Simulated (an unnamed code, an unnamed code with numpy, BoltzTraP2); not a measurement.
# Strain and the band edges of NaTlF2 (invented, alpha-NaFeO2 type)

Aim: how do the band edges of NaTlF2 (invented, alpha-NaFeO2 type) move and split under small strains? The cell was relaxed beforehand at this level; its volume lies 0.7 % over that of the starting entry.

Program: the unnamed code. Level of theory: DFT PBE, scalar-relativistic, plane waves, PAW. Results are calculated unless marked as measured.

Most raw output is cut from this account.

### 1. The structure

It takes space group R-3m (No. 166, trigonal). Conventional cell: a = 3.600 Å, b = 3.600 Å, c = 18.709 Å, α = 90.00°, β = 90.00°, γ = 120.00°. Nearest to Na lie 6 F at 2.43 Å. Nearest to Tl lie 6 F at 2.79 Å. Nearest to F lie 3 Na at 2.43 Å. Farther neighbours and most contacts between anions are not listed.

Coordinates:

```cif
data_structure
_symmetry_space_group_name_H-M 'P 1'
_symmetry_Int_Tables_number 1
_cell_length_a 6.5737
_cell_length_b 6.5737
_cell_length_c 6.5737
_cell_angle_alpha 31.784
_cell_angle_beta 31.784
_cell_angle_gamma 31.784
_cell_volume 70.00
loop_
_atom_site_label
_atom_site_type_symbol
_atom_site_fract_x
_atom_site_fract_y
_atom_site_fract_z
_atom_site_occupancy
Na1 Na 0.00000 0.00000 0.00000 1
Tl2 Tl 0.50000 0.50000 0.50000 1
F3 F 0.26598 0.26598 0.26598 1
F4 F 0.73402 0.73402 0.73402 1
```

### 2. Tight relaxation

The runs that follow take small differences, which need a base closer to rest than an ordinary relaxation gives.

input.yaml reads:

```yaml
crystal:
  lattice:
    - [1.8000578981, 1.039263912, 6.2364444443]
    - [-1.8000578981, 1.039263912, 6.2364444443]
    - [0.0, -2.0785278241, 6.2364444443]
  atoms:
    - { symbol: Na, position: [1.0, 0.0, 0.0] }
    - { symbol: Tl, position: [0.5, 0.5, 0.5] }
    - { symbol: F, position: [0.2659790413, 0.2659790413, 0.2659790413] }
    - { symbol: F, position: [0.7340209587, 0.7340209587, 0.7340209587] }
kpoints:
  mp_grid: { grid: [9, 9, 9] }
hamiltonian:
  xc: pbe
scf:
  occupations: { method: fixed }
output:
  forces: true
  stress: true
  eigenvalues: true
relax:
  adjacent_minimum: "off"
  f_tol: 0.001
  max_steps: 60
  cell: { stress_tol: 0.01 }
```

Launch:

```bash
dft run input.yaml --threads 2 --pin off --max-ram 5120MiB --backend cpu --events-out ev --progress --plain --runs-dir out
```

It took 8.6 s on 2 threads of Arm Neoverse V2, shared host; peak memory 0.41 GiB; 17 s of CPU time.

Little changed from the start: no atom moved by 0.005 Å and no cell edge by 0.1 %.

This step gave:

```
free energy                         : -14550.4094 eV
pressure                            : -0.003761 GPa
energy per atom                     : -3637.6024 eV
volume per atom                     : 17.50 Å³
VBM k                               : 0.1111, 0.4444, -0.2222
CBM k                               : 0, 0.4444, -0.4444
gap on the ground-state mesh        : 3.013 eV
direct gap on the ground-state mesh : 3.212 eV
```

### 3. Effective masses

Central differences along 13 directions give the curvature at each extremum. Two step lengths are used, which the caption names.

input.yaml reads:

```yaml
crystal:
  lattice:
    - [1.7997222304, 1.0390701142, 6.2380792868]
    - [-1.7997222304, 1.0390701142, 6.2380792868]
    - [0.0, -2.0781402284, 6.2380792868]
  atoms:
    - { symbol: Na, position: [1.0, 0.0, 0.0] }
    - { symbol: Tl, position: [0.5, 0.5, 0.5] }
    - { symbol: F, position: [0.2659761071, 0.2659761071, 0.2659761071] }
    - { symbol: F, position: [0.7340238929, 0.7340238929, 0.7340238929] }
kpoints:
  mp_grid: { grid: [9, 9, 9] }
hamiltonian:
  xc: pbe
scf:
  occupations: { method: gaussian, width: 0.01 }
  n_extra_bands: 10
output:
  eigenvalues: true
  eigenstates:
    kpoints:
      - [0.0, -0.5, -0.5]
      - [0.002291478, -0.502291478, -0.5]
      - [0.001322985, -0.498677015, -0.50264597]
      - [0.007942569, -0.492057431, -0.492057431]
      - [0.002555811, -0.500684828, -0.501870984]
      - [0.000684828, -0.502555811, -0.498129016]
      - [0.007236564, -0.496004075, -0.494383755]
      - [-0.003995925, -0.507236564, -0.505616245]
      [... 204 more points cut here ...]
checkpoint:
  read: start.run
  write: ck
  compress: false
  write_wavefunctions: false
  write_every: 100000
```

Run time: 7.5 s. Hardware: 2 threads; peak memory 0.43 GiB.

Numbers from this step:

```
free energy                     : -14550.4097 eV
gap                             : 2.809 eV
least direct gap at the extrema : 3.169 eV
```

Principal masses from central differences at 0.008 and 0.03 1/Å; none where several bands meet, where no mass tensor could be fitted or where the gap at the point is too small for a parabola. Band extrema:

```csv
band,point,k1,k2,k3,valleys in the zone,degeneracy,E - E_VBM (eV),direct gap there (eV),m1 (m_e),m2 (m_e),m3 (m_e),DOS mass of one valley (m_e),conductivity mass (m_e),non-parabolicity (1/eV)
conduction,F,0,-0.5,-0.5,3,1,2.809,3.169,0.234,0.764,2.06,0.717,0.495,-
conduction,T,-0.5,-0.5,-0.5,1,1,3.488,3.913,0.415,0.526,0.526,0.486,0.483,-
valence,"(0.11,0.46,-0.17)",0.1052,0.4599,-0.1664,12,1,0,3.864,1.33,2.52,32,4.75,2.55,-
valence,T,-0.5,-0.5,-0.5,1,1,-0.4242,3.913,-,-,-,-,-,-
```

The refined gap is 2.809 eV, 204 meV under the value on the ground-state mesh, which misses an extremum. Spin–orbit coupling is left out, and with these heavy atoms it can move the edges and change the masses.

### 4. Strained cell: uniform, +0.5 %

Uniform scaling of the cell gives the volume potentials and the stiffness against it.

The cell differs from the one that the last finished run ended in (a 6.575 → 6.608 Å, b 6.575 → 6.608 Å, c 6.575 → 6.608 Å).

input.yaml reads:

```yaml
crystal:
  lattice:
    - [1.8087208415, 1.0442654647, 6.2692696832]
    - [-1.8087208415, 1.0442654647, 6.2692696832]
    - [0.0, -2.0885309295, 6.2692696832]
  atoms:
    - { symbol: Na, position: [1.0, 0.0, 0.0] }
    - { symbol: Tl, position: [0.5, 0.5, 0.5] }
    - { symbol: F, position: [0.2659761071, 0.2659761071, 0.2659761071] }
    - { symbol: F, position: [0.7340238929, 0.7340238929, 0.7340238929] }
kpoints:
  mp_grid: { grid: [6, 6, 6] }
hamiltonian:
  xc: pbe
scf:
  occupations: { method: gaussian, width: 0.01 }
  n_extra_bands: 7
output:
  forces: true
  stress: true
  eigenvalues: true
  eigenstates:
    kpoints:
      - [0.0, 0.5, 0.5]
      - [0.5, 0.0, 0.5]
      - [0.5, 0.5, 0.0]
      - [0.5, 0.5, 0.5]
      - [-0.105206943, -0.459932083, 0.166372089]
      - [-0.105206943, 0.166372089, -0.459932083]
      - [-0.459932083, -0.105206943, 0.166372089]
      - [0.166372089, -0.105206943, -0.459932083]
      - [-0.459932083, 0.166372089, -0.105206943]
      - [0.166372089, -0.459932083, -0.105206943]
  write_potential: true
  volumetric_format: npy
relax:
  adjacent_minimum: "off"
  f_tol: 0.002
  max_steps: 30
```

Wall time 4.7 s (2 threads); peak memory 0.36 GiB; 9.1 s of CPU time.

The steps of the relaxation:

```csv
step,energy less that of the first step (eV),largest force component (eV/Å)
1,0.0000,0.0254
2,-0.0001,0.0092
3,-0.0001,0.0000
```

Forces are held to the 12 operations that the run works with; a distortion that breaks them can't arise in this run.

The relaxed structure:

```xyz
4
Lattice="1.8087 1.0443 6.2693 -1.8087 1.0443 6.2693 0.0000 -2.0885 6.2693" Properties=species:S:1:pos:R:3 pbc="T T T"
Na    1.8087    1.0443    6.2693
Tl    0.0000    0.0000    9.4039
F     0.0000    0.0000    4.9973
F     0.0000    0.0000   13.8105
```

From the run's Fermi level; bands 1 to 18 are filled. Levels at the listed points:

```csv
k1,k2,k3,band 16 (eV),band 17 (eV),band 18 (eV),band 19 (eV),band 20 (eV),band 21 (eV)
0,0.5,0.5,-2.89,-2.889,-1.767,1.435,5.484,6.871
0.5,0,0.5,-2.89,-2.889,-1.767,1.435,5.484,6.871
0.5,0.5,0,-2.89,-2.889,-1.767,1.435,5.484,6.871
0.5,0.5,0.5,-2.788,-2.788,-1.814,2.083,8.686,8.838
-0.1052,-0.4599,0.1664,-3.146,-3.062,-1.415,2.474,3.522,5.968
-0.1052,0.1664,-0.4599,-3.146,-3.062,-1.415,2.474,3.522,5.968
-0.4599,-0.1052,0.1664,-3.146,-3.062,-1.415,2.474,3.522,5.968
0.1664,-0.1052,-0.4599,-3.146,-3.062,-1.415,2.474,3.522,5.968
-0.4599,0.1664,-0.1052,-3.146,-3.062,-1.415,2.474,3.522,5.968
0.1664,-0.4599,-0.1052,-3.146,-3.062,-1.415,2.474,3.522,5.968
```

The pressure is -0.51 GPa.

### 5. Strained cell: uniform, -0.5 %

The same strain reversed: the difference of the two runs gives the linear term.

The cell differs from the one that the last finished run ended in (a 6.608 → 6.542 Å, b 6.608 → 6.542 Å, c 6.608 → 6.542 Å).

Changes to input.yaml since step 4:

```diff
@@ -2,5 +2,5 @@
   lattice:
-    - [1.8087208415, 1.0442654647, 6.2692696832]
-    - [-1.8087208415, 1.0442654647, 6.2692696832]
-    - [0.0, -2.0885309295, 6.2692696832]
+    - [1.7907236192, 1.0338747636, 6.2068888904]
+    - [-1.7907236192, 1.0338747636, 6.2068888904]
+    - [0.0, -2.0677495272, 6.2068888903]
   atoms:
```

Wall time 4.4 s (2 threads); peak memory 0.36 GiB.

Relaxation path:

```csv
step,energy less that of the first step (eV),largest force component (eV/Å)
1,0.0000,0.0282
2,-0.0001,0.0084
3,-0.0001,0.0001
```

Forces are held to the 12 operations that the run works with; a distortion that breaks them can't arise in this run.

The relaxed structure:

```xyz
4
Lattice="1.7907 1.0339 6.2069 -1.7907 1.0339 6.2069 0.0000 -2.0677 6.2069" Properties=species:S:1:pos:R:3 pbc="T T T"
Na    1.7907    1.0339    6.2069
Tl    0.0000    0.0000    9.3103
F     0.0000    0.0000    4.9579
F     0.0000    0.0000   13.6628
```

From the run's Fermi level; bands 1 to 18 are filled. Levels at the listed points:

```csv
k1,k2,k3,band 16 (eV),band 17 (eV),band 18 (eV),band 19 (eV),band 20 (eV),band 21 (eV)
0,0.5,0.5,-2.955,-2.949,-1.742,1.392,5.577,6.993
0.5,0,0.5,-2.955,-2.949,-1.742,1.392,5.577,6.993
0.5,0.5,0,-2.955,-2.949,-1.742,1.392,5.577,6.993
0.5,0.5,0.5,-2.849,-2.849,-1.823,2.106,8.914,8.96
-0.1052,-0.4599,0.1664,-3.22,-3.131,-1.373,2.463,3.543,6.068
-0.1052,0.1664,-0.4599,-3.22,-3.131,-1.373,2.463,3.543,6.068
-0.4599,-0.1052,0.1664,-3.22,-3.131,-1.373,2.463,3.543,6.068
0.1664,-0.1052,-0.4599,-3.22,-3.131,-1.373,2.463,3.543,6.068
-0.4599,0.1664,-0.1052,-3.22,-3.131,-1.373,2.463,3.543,6.068
0.1664,-0.4599,-0.1052,-3.22,-3.131,-1.373,2.463,3.543,6.068
```

The pressure is 0.54 GPa.

### 6. Strained cell: along x, +0.5 %

A stretch along x gives the potentials and stresses for that axis.

Changes to input.yaml since step 5:

```diff
@@ -2,5 +2,5 @@
   lattice:
-    - [1.7907236192, 1.0338747636, 6.2068888904]
-    - [-1.7907236192, 1.0338747636, 6.2068888904]
-    - [0.0, -2.0677495272, 6.2068888903]
+    - [1.8087208415, 1.0390701142, 6.2380792868]
+    - [-1.8087208415, 1.0390701142, 6.2380792868]
+    - [0.0, -2.0781402284, 6.2380792868]
   atoms:
```

Elapsed: 8.6 s, on 2 threads; peak memory 0.4 GiB.

No atom moved by 0.005 Å in the relaxation.

From the run's Fermi level; bands 1 to 18 are filled. Levels at the listed points:

```csv
k1,k2,k3,band 16 (eV),band 17 (eV),band 18 (eV),band 19 (eV),band 20 (eV),band 21 (eV)
0,0.5,0.5,-2.918,-2.915,-1.767,1.426,5.496,6.928
0.5,0,0.5,-2.918,-2.915,-1.767,1.426,5.496,6.928
0.5,0.5,0,-2.924,-2.917,-1.756,1.427,5.513,6.846
0.5,0.5,0.5,-2.82,-2.816,-1.821,2.081,8.775,8.883
-0.1052,-0.4599,0.1664,-3.176,-3.094,-1.407,2.472,3.535,5.987
-0.1052,0.1664,-0.4599,-3.178,-3.092,-1.404,2.472,3.522,5.99
-0.4599,-0.1052,0.1664,-3.176,-3.094,-1.407,2.472,3.535,5.987
0.1664,-0.1052,-0.4599,-3.178,-3.092,-1.404,2.472,3.522,5.99
-0.4599,0.1664,-0.1052,-3.18,-3.09,-1.407,2.478,3.531,5.987
0.1664,-0.4599,-0.1052,-3.18,-3.09,-1.407,2.478,3.531,5.987
```

### 7. Strained cell: along x, -0.5 %

The opposite sign, so that central differences cancel the even orders.

Changes to input.yaml since step 6:

```diff
@@ -2,4 +2,4 @@
   lattice:
-    - [1.8087208415, 1.0390701142, 6.2380792868]
-    - [-1.8087208415, 1.0390701142, 6.2380792868]
+    - [1.7907236192, 1.0390701142, 6.2380792868]
+    - [-1.7907236192, 1.0390701142, 6.2380792868]
     - [0.0, -2.0781402284, 6.2380792868]
```

The job ended after 8.1 s (2 threads; peak memory 0.4 GiB; 16 s of CPU time).

Hardly anything moved in the relaxation; the energy changed by under 0.2 meV an atom.

From the run's Fermi level; bands 1 to 18 are filled. Levels at the listed points:

```csv
k1,k2,k3,band 16 (eV),band 17 (eV),band 18 (eV),band 19 (eV),band 20 (eV),band 21 (eV)
0,0.5,0.5,-2.926,-2.924,-1.742,1.403,5.565,6.936
0.5,0,0.5,-2.926,-2.924,-1.742,1.403,5.565,6.936
0.5,0.5,0,-2.922,-2.92,-1.754,1.402,5.547,7.019
0.5,0.5,0.5,-2.821,-2.816,-1.816,2.107,8.822,8.914
-0.1052,-0.4599,0.1664,-3.19,-3.099,-1.382,2.466,3.531,6.048
-0.1052,0.1664,-0.4599,-3.188,-3.1,-1.384,2.466,3.545,6.046
-0.4599,-0.1052,0.1664,-3.19,-3.099,-1.382,2.466,3.531,6.048
0.1664,-0.1052,-0.4599,-3.188,-3.1,-1.384,2.466,3.545,6.046
-0.4599,0.1664,-0.1052,-3.186,-3.103,-1.381,2.461,3.534,6.049
0.1664,-0.4599,-0.1052,-3.186,-3.103,-1.381,2.461,3.534,6.049
```

### 8. Strained cell: along z, +0.5 %

A stretch along z gives the potentials and stresses for that axis.

The cell differs from the one that the last finished run ended in (a 6.573 → 6.605 Å, b 6.573 → 6.605 Å, c 6.575 → 6.605 Å).

Changes to input.yaml since step 7:

```diff
@@ -2,5 +2,5 @@
   lattice:
-    - [1.7907236192, 1.0390701142, 6.2380792868]
-    - [-1.7907236192, 1.0390701142, 6.2380792868]
-    - [0.0, -2.0781402284, 6.2380792868]
+    - [1.7997222304, 1.0390701142, 6.2692696832]
+    - [-1.7997222304, 1.0390701142, 6.2692696832]
+    - [0.0, -2.0781402284, 6.2692696832]
   atoms:
```

It took 4.6 s on 2 threads; peak memory 0.36 GiB; 8.8 s of CPU time.

From the run's Fermi level; bands 1 to 18 are filled. Levels at the listed points:

```csv
k1,k2,k3,band 16 (eV),band 17 (eV),band 18 (eV),band 19 (eV),band 20 (eV),band 21 (eV)
0,0.5,0.5,-2.899,-2.894,-1.75,1.412,5.54,6.933
0.5,0,0.5,-2.899,-2.894,-1.75,1.412,5.54,6.933
0.5,0.5,0,-2.899,-2.894,-1.75,1.412,5.54,6.933
0.5,0.5,0.5,-2.789,-2.789,-1.81,2.107,8.731,8.868
-0.1052,-0.4599,0.1664,-3.157,-3.072,-1.392,2.465,3.53,6.027
-0.1052,0.1664,-0.4599,-3.157,-3.072,-1.392,2.465,3.53,6.027
-0.4599,-0.1052,0.1664,-3.157,-3.072,-1.392,2.465,3.53,6.027
0.1664,-0.1052,-0.4599,-3.157,-3.072,-1.392,2.465,3.53,6.027
-0.4599,0.1664,-0.1052,-3.157,-3.072,-1.392,2.465,3.53,6.027
0.1664,-0.4599,-0.1052,-3.157,-3.072,-1.392,2.465,3.53,6.027
```

### 9. Strained cell: along z, -0.5 %

The cell differs from the one that the last finished run ended in (a 6.605 → 6.546 Å, b 6.605 → 6.546 Å, c 6.605 → 6.546 Å, α 31.6 → 31.9°, β 31.6 → 31.9°, γ 31.6 → 31.9°).

Changes to input.yaml since step 8:

```diff
@@ -2,5 +2,5 @@
   lattice:
-    - [1.7997222304, 1.0390701142, 6.2692696832]
-    - [-1.7997222304, 1.0390701142, 6.2692696832]
-    - [0.0, -2.0781402284, 6.2692696832]
+    - [1.7997222304, 1.0390701142, 6.2068888904]
+    - [-1.7997222304, 1.0390701142, 6.2068888904]
+    - [0.0, -2.0781402284, 6.2068888903]
   atoms:
```

The job ended after 4.8 s (2 threads; peak memory 0.36 GiB; 9.3 s of CPU time).

From the run's Fermi level; bands 1 to 18 are filled. Levels at the listed points:

```csv
k1,k2,k3,band 16 (eV),band 17 (eV),band 18 (eV),band 19 (eV),band 20 (eV),band 21 (eV)
0,0.5,0.5,-2.949,-2.94,-1.759,1.417,5.521,6.93
0.5,0,0.5,-2.949,-2.94,-1.759,1.417,5.521,6.93
0.5,0.5,0,-2.949,-2.94,-1.759,1.417,5.521,6.93
0.5,0.5,0.5,-2.847,-2.847,-1.825,2.081,8.869,8.93
-0.1052,-0.4599,0.1664,-3.208,-3.12,-1.396,2.473,3.535,6.008
-0.1052,0.1664,-0.4599,-3.208,-3.12,-1.396,2.473,3.535,6.008
-0.4599,-0.1052,0.1664,-3.208,-3.12,-1.396,2.473,3.535,6.008
0.1664,-0.1052,-0.4599,-3.208,-3.12,-1.396,2.473,3.535,6.008
-0.4599,0.1664,-0.1052,-3.208,-3.12,-1.396,2.473,3.535,6.008
0.1664,-0.4599,-0.1052,-3.208,-3.12,-1.396,2.473,3.535,6.008
```

### 10. Deformation potentials

Levels of different cells share no zero. Differences between bands need none; single edges are taken against a deep semicore band.

This step: DFT PBE, scalar-relativistic, plane waves, PAW (unnamed code with numpy post-processing).

This step gave:

- modulus for uniform scaling (Voigt): 34.9 GPa
- conduction volume potential: 3.6 eV, from the deepest semicore band
- valence volume potential: 0.762 eV, from the deepest semicore band
- longitudinal constants: 51.6, 51.6, 66.6 GPa, along x, y and z of the run's Cartesian frame, ions relaxed
- effective acoustic potentials: 5.08, 1.78 eV, electrons and holes, as the scattering model takes them: the volume part, with a shear part where a uniaxial potential or b and d were obtained; below cubic symmetry the r.m.s. over the strain directions that were run, each counted once
- bulk modulus: 34 GPa
- volume deformation potential of the gap: 2.838 eV, dE_gap/dlnV
- pressure coefficient of the gap: -105.7 meV/GPa

Central differences at +-0.005; hydro per unit volume strain; mean over a degenerate set; potential at the nuclei: smooth potential under a Gaussian of 0.2 Å, mean over atoms; neither reference gives absolute potentials. Deformation, by row:

```csv
strain,band,point,kx (Å⁻¹),ky (Å⁻¹),kz (Å⁻¹),"dE/d(strain), from the electrostatic potential at the nuclei (eV)",the same from the deepest semicore band (eV),lowest branch less the mean (eV),highest branch less the mean (eV)
hydro,conduction,F,0.873,0.504,-0.336,-,3.6,-,-
hydro,conduction,T,0,0,-0.504,-,1.412,-,-
hydro,valence,"(0.11,0.46,-0.17)",0.619,-0.905,-0.134,-,0.762,-,-
xx,conduction,F,0.873,0.504,-0.336,-,6.755,-,-
xx,conduction,F,0,-1.008,-0.336,-,6.934,-,-
xx,conduction,T,0,0,-0.504,-,1.863,-,-
xx,valence,"(0.11,0.46,-0.17)",0.619,-0.905,-0.134,-,1.946,-,-
xx,valence,"(0.11,0.46,-0.17)",-0.474,0.989,-0.134,-,2.42,-,-
xx,valence,"(0.11,0.46,-0.17)",-1.093,-0.084,-0.134,-,1.861,-,-
zz,conduction,F,0.873,0.504,-0.336,-,-2.273,-,-
zz,conduction,T,0,0,-0.504,-,0.777,-,-
zz,valence,"(0.11,0.46,-0.17)",0.619,-0.905,-0.134,-,-1.41,-,-
```

One per cent more volume, by uniform scaling, moves the gap of 2.81 eV by +28 meV.

### 11. Summary of results

```
modulus for uniform scaling (Voigt)     : 34.9 GPa
conduction volume potential             : 3.6 eV, from the deepest semicore band
valence volume potential                : 0.762 eV, from the deepest semicore band
longitudinal constants                  : 51.6, 51.6, 66.6 GPa, along x, y and z of the run's Cartesian frame, ions relaxed
effective acoustic potentials           : 5.08, 1.78 eV, electrons and holes, as the scattering model takes them: the volume part, with a shear part where a uniaxial potential or b and d were obtained; below cubic symmetry the r.m.s. over the strain directions that were run, each counted once
bulk modulus                            : 34 GPa
volume deformation potential of the gap : 2.838 eV, dE_gap/dlnV
pressure coefficient of the gap         : -105.7 meV/GPa
```

In words: The gap changes by 2.84 eV per unit of uniform volume strain, and by -106 meV per GPa of hydrostatic pressure. Uniform shrinking of the cell narrows the gap. Pressure strains the axes unevenly, so the pressure coefficient follows from the strain along each axis and is not the volume potential over the bulk modulus. Differences between bands need no reference. Shifts of a single edge depend on the reference, and the one used here is not absolute. Spin–orbit coupling is left out, which can shift and split bands of the heavier elements. The structure was built on a prototype and is not known to exist; its stability against other structures was not tested. A valley off the symmetry points is so flat that its masses mean little at room temperature. Heavy hole masses rest on level differences of a few meV, which the changing plane-wave count disturbs at this cutoff; they can be off by a quarter. Below cubic symmetry pressure strains the axes unequally, so the pressure coefficient is built from the potentials along the axes and differs from −a/B.

[Launcher and loader lines and one remark on files are left out of these logs.]

[Logs are printed without paths, hosts, clocks, repeated set-up lines and the standing remarks that a program may print on its own settings, such as how far it seeks lower states.]

[Hosts, paths, dates, database ids (printed as entryN), source tags and the programs' standing remarks are cut or masked in the printed files.]
